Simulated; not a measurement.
# Gate voltage at the highest density: 2H-MoSTe monolayer

A layer charged from two gates alike needs a voltage that grows with the carrier density; the slope is e over the total capacitance.

How it was computed: unnamed code, plane waves with PAW datasets (the program's set soft_2), PBE-D3(BJ); isolated slab, charged sheets 4.5 Å from the outer atoms behind model barriers, atoms held, Fermi-Dirac smearing of 0.05 eV. The voltage is that of the gates (their mean) against the layer's Fermi level, from the uncharged case, which has a gap of 1.15 eV.

| run | added electrons (10¹³ per cm²) | gate voltage (V) |
| --- | --- | --- |
| run 1 | 1.00 | 0.76 |
| run 2 | 2.00 | 1.09 |
| run 3 | 4.00 | 1.72 |
| run 4 | 7.00 | 2.64 |
| run 5 | 11.00 | ? |

Q: Estimate the withheld value from the rows shown.

A least-squares line through the 4 rows shown has slope 0.3126 and intercept 0.4584; no row lies more than 0.01 V off it. The capacitance is 1.602/0.3126 = 5.13 µF/cm², against 3.94 µF/cm² for plates 4.5 Å apart in vacuum on both sides; it is the larger, as where the added charge has its centre outside the outer atoms (not examined here). The intercept is mostly the shift of the Fermi level from inside the gap to the band edge. At 11.00 it gives 0.3126 × 11.00 + 0.4584 = 3.90 V, beyond the rows fitted. Rounding and scatter of the rows alone allow about ±0.028 V there.

The run itself gives 3.83 V: a miss of −0.07 V, or 1.8 % of the value. The capacitance rises a little towards the highest density.

**Limits.** The gates are model sheets, not atoms, and low densities sample few k-points. Spin-orbit coupling is left out, which changes the bands of elements this heavy.

Measured cost of this study's runs, whether or not they are used above (PBE-D3(BJ), TeMoS, 3 atoms, cutoff 420 eV), all on 4 threads of Arm Neoverse N1, shared host:

| run | charge | k-mesh | wall time |
| --- | --- | --- | --- |
| cell relaxation | 0 | 12×12×1 | 43 s |
| SCF, bands and DOS | 0 | 36×36×1 | 74 s |
| SCF and bands | -0.009586 | 36×36×1 | 86 s |
| SCF and bands | -0.019172 | 36×36×1 | 82 s |
| SCF and bands | -0.038346 | 36×36×1 | 81 s |
| SCF and bands | -0.067106 | 36×36×1 | 80 s |
| SCF and bands | -0.105452 | 36×36×1 | 77 s |
| SCF, bands and DOS | +0.019172 | 36×36×1 | 85 s |
| SCF, bands and DOS | +0.057518 | 36×36×1 | 83 s |
